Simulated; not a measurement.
# Decaying states in the gap of KLiMgF4, part 4 of 4

Wanted: the relaxed cell of KLiMgF4, its band edges and its decay constants. It is built by putting Li for part of the K in the K2MgF4 structure of space group I4/mmm, with the volume rescaled by atomic radii. The parent structure comes from the Materials Project.

PBE DFT, plane waves, PAW files (the session's first sound run).

So far, gap on the k-mesh (eV): step 3 (band edges, PBE) 6.11; step 7 (PBE JTH, cutoff 1500 eV) 6.10; step 9 (complex bands, plane (110), k-mesh 8×8×8, PBE) 6.11.

The structure was built from a prototype and need not be the compound's stable phase.

**10. A repeat with changed settings**

This step: PBE DFT, plane waves, PAW files; complex bands by layer matching along the plane's normal; changed: output.transmission.temperature = 400.0, output.transmission.e_range = [0, 2], output.transmission.de = 0.02.

This run repeats an earlier one, its twin (the complex run, plane (110)), with three settings changed (output.transmission.e_range, output.transmission.de, output.transmission.temperature; files written aside). It is meant to test what the energy window and step decide and how the leads' temperature enters. Where the input is shown as a difference, that is against the step before, not the twin.

input.yaml reads:

```yaml
crystal:
  lattice:
    - [5.601538354, 0.0, 0.0]
    - [2.800769177, 6.250287492, 0.0]
    - [2.800769177, 0.0, 2.800769177]
  atoms:
    - { symbol: Li, position: [0.3263829632, 0.3472340736, 0.0] }
    - { symbol: K, position: [0.6478770614, 0.7042458772, 0.0] }
    - { symbol: Mg, position: [0.9979912459, 0.0040175082, 0.0] }
    - { symbol: F, position: [0.0029180069, 0.9941639862, 0.5] }
    - { symbol: F, position: [0.5029180069, 0.9941639862, 0.5] }
    - { symbol: F, position: [0.1791644892, 0.6416710216, 0.0] }
    - { symbol: F, position: [0.8427482266, 0.3145035468, 0.0] }
kpoints:
  mp_grid: { grid: [8, 8, 8] }
scf:
  occupations: { method: fixed }
hamiltonian:
  xc: pbe
output:
  eigenvalues: true
  transmission:
    leads: [[0, 0]]
    kpoints: [[0.0, 0.0], [-0.0417, -0.0208]]
    e_range: [0, 2]
    de: 0.02
    temperature: 400.0
```

Command:

```bash
$ dft run input.yaml --threads 2 --pin off --max-ram 4096MiB --backend cpu --events-out ev --progress --plain --runs-dir out
```

Numbers of over 12 decimals in the logs are rounded to 6 here.

What it wrote:

```text
[...]
Crystal: 7 atoms, lattice volume = 98.058 Å³
Basis set: ecut = 420 eV, 1937 PW (Γ)
Bands: 32, of which v1, the nominal top of the filled ones, is band 25 counted from 1 (24 counted from 0)
Symmetry: 8 space group operations
[...]
k-points: 59 of 512 (time reversal used)
[...]
SCF iter   1: F=—  HF=-6909.730383 eV  |F-HF|=—  |Δ(HF+E_count)|=         —  Δρ=9.07e-4  dr2=7.27e-4  ethr=1.77e-3  ⟨swp⟩=4.8  Hψ=7374  notcnv=0  defer=244
[...]
SCF iter   7: F=-6909.729983 eV  HF=-6909.729983 eV  |F-HF|=1.49e-8  |Δ(HF+E_count)|=   2.42e-8  Δρ=4.44e-6  dr2=1.31e-8  ethr=2.00e-10  ⟨swp⟩=10.1  Hψ=7864  notcnv=0
SCF 1 converged in 7 iterations: F = -6909.729983 eV  dr2 = 1.31e-8
[...]
transmission: 4 of 8 steps passed
transmission: 8 of 8 steps passed
SCF converged after 7 iterations
Free energy (F): -6909.729983 eV
[...]
Internal energy: -6909.729983 eV  (E = F + TS)
E sigma→0 (E₀):  -6909.729983 eV
Fermi energy:    0.839968 eV
[...]
--- Band table (eV; the first three rows and the last of 59) ---
  k-point 0: bands = [... 21 lower, 0.3360, 0.5360, 0.6696, 0.6696, 6.9485, 10.4087, 11.0160, 11.5210, ... 3 higher]
  k-point 1: bands = [... 21 lower, 0.3794, 0.4847, 0.6152, 0.6616, 7.3970, 10.6312, 11.1964, 11.6001, ... 3 higher]
  k-point 2: bands = [... 21 lower, 0.3289, 0.4508, 0.6493, 0.6852, 8.4824, 11.0229, 11.0432, 11.7050, ... 3 higher]
  k-point 58: bands = [... 21 lower, 0.1560, 0.4039, 0.6219, 0.7306, 9.2896, 9.8286, 11.1147, 11.8752, ... 3 higher]
--- Transmission ---
  basis      : 313 plane waves across, 4 finite elements along
  points     : 2, as listed
[...]
channels       : 0.000000e0 a spin
[...]
slowest decay  : 0.5140 /Å at (0.0000, 0.0000)
```

It took 45 s on 2 threads of Intel Xeon 6975P-C (Granite Rapids), shared host; peak memory 1.1 GiB.

K parallel (0, 0); values up to 1.5 1/Å, a degenerate pair printed once or twice; energies at which all values exceed this have no row. The Im kz of the slowest decaying states by energy, zero at the highest filled level on the SCF mesh:

| energy (eV) | decay 1 (Å⁻¹) | decay 2 (Å⁻¹) | decay 3 (Å⁻¹) | decay 4 (Å⁻¹) |
| --- | --- | --- | --- | --- |
| 0.000 | 0.0397 | 0.195 | 0.249 | 0.411 |
| 0.100 | 0.288 | 0.292 | 0.326 | 0.446 |
| 0.200 | 0.323 | 0.346 | 0.417 | 0.474 |
| 0.300 | 0.348 | 0.390 | 0.472 | 0.498 |
| 0.400 | 0.369 | 0.424 | 0.509 | 0.518 |
| 0.500 | 0.388 | 0.453 | 0.536 | 0.538 |
| 0.600 | 0.404 | 0.478 | 0.552 | 0.560 |
| 0.700 | 0.418 | 0.500 | 0.565 | 0.579 |
| 0.800 | 0.431 | 0.519 | 0.578 | 0.595 |
| 0.900 | 0.442 | 0.537 | 0.589 | 0.609 |
| 1.000 | 0.453 | 0.553 | 0.599 | 0.621 |
| 1.100 | 0.462 | 0.567 | 0.609 | 0.632 |
| 1.200 | 0.471 | 0.580 | 0.617 | 0.642 |
| 1.300 | 0.479 | 0.593 | 0.625 | 0.651 |
| 1.400 | 0.486 | 0.604 | 0.633 | 0.659 |
| 1.500 | 0.492 | 0.615 | 0.639 | 0.666 |
| 1.600 | 0.497 | 0.625 | 0.646 | 0.673 |
| 1.700 | 0.502 | 0.634 | 0.652 | 0.679 |
| 1.800 | 0.507 | 0.643 | 0.657 | 0.685 |
| 1.900 | 0.511 | 0.651 | 0.662 | 0.690 |
| 2.000 | 0.514 | 0.658 | 0.667 | 0.695 |

K parallel (-0.0417, -0.0208); values up to 1.5 1/Å, a degenerate pair printed once or twice; energies at which all values exceed this have no row. Im kz of the slowest decaying states against energy, zero at the highest filled level on the SCF mesh:

| energy (eV) | decay 1 (Å⁻¹) | decay 2 (Å⁻¹) | decay 3 (Å⁻¹) | decay 4 (Å⁻¹) |
| --- | --- | --- | --- | --- |
| 0.000 | 0.0387 | 0.202 | 0.252 | 0.412 |
| 0.100 | 0.289 | 0.294 | 0.328 | 0.446 |
| 0.200 | 0.325 | 0.348 | 0.418 | 0.475 |
| 0.300 | 0.350 | 0.391 | 0.472 | 0.498 |
| 0.400 | 0.371 | 0.425 | 0.509 | 0.519 |
| 0.500 | 0.389 | 0.454 | 0.536 | 0.538 |
| 0.600 | 0.405 | 0.479 | 0.552 | 0.560 |
| 0.700 | 0.419 | 0.500 | 0.566 | 0.579 |
| 0.800 | 0.432 | 0.520 | 0.578 | 0.595 |
| 0.900 | 0.444 | 0.537 | 0.589 | 0.609 |
| 1.000 | 0.454 | 0.553 | 0.600 | 0.621 |
| 1.100 | 0.464 | 0.567 | 0.609 | 0.632 |
| 1.200 | 0.472 | 0.580 | 0.618 | 0.642 |
| 1.300 | 0.480 | 0.593 | 0.625 | 0.651 |
| 1.400 | 0.487 | 0.604 | 0.633 | 0.659 |
| 1.500 | 0.493 | 0.615 | 0.640 | 0.666 |
| 1.600 | 0.499 | 0.625 | 0.646 | 0.673 |
| 1.700 | 0.504 | 0.634 | 0.652 | 0.679 |
| 1.800 | 0.508 | 0.642 | 0.657 | 0.684 |
| 1.900 | 0.512 | 0.651 | 0.662 | 0.690 |
| 2.000 | 0.515 | 0.658 | 0.667 | 0.695 |

**11. Outcome**

- band gap: 6.11 eV
- least decay constant at mid-gap, normal to (110): 0.520 Å⁻¹
- least decay constant at mid-gap, normal to (001): 0.573 Å⁻¹
- least decay constant on a mesh, normal to (110): 0.520 Å⁻¹

**Reading.** With PBE, the slowest decay at the wavevectors tried is κ = 0.520 Å⁻¹, normal to (110). Through such a film the transmission near mid-gap falls as exp(−2κd), a factor of ten every 2.2 Å. The directions tried decay at nearly the same rate. A free electron under a barrier of half the gap would need a mass of 0.34 mₑ to decay at this rate. The compound is made up by substitution; its stability against other phases and against distortions of the cell's symmetry was not tested. A semilocal functional narrows gaps, so real decay constants are likely larger.

[Logs are printed without paths, hosts, clocks, repeated set-up lines and the standing remarks that a program may print on its own settings, such as how far it seeks lower states.]

[Hosts, paths, dates, database ids (printed as entryN), source tags and the programs' standing remarks are cut or masked in the printed files.]

[New means built here by substitution; the compound itself may be known and measured.]
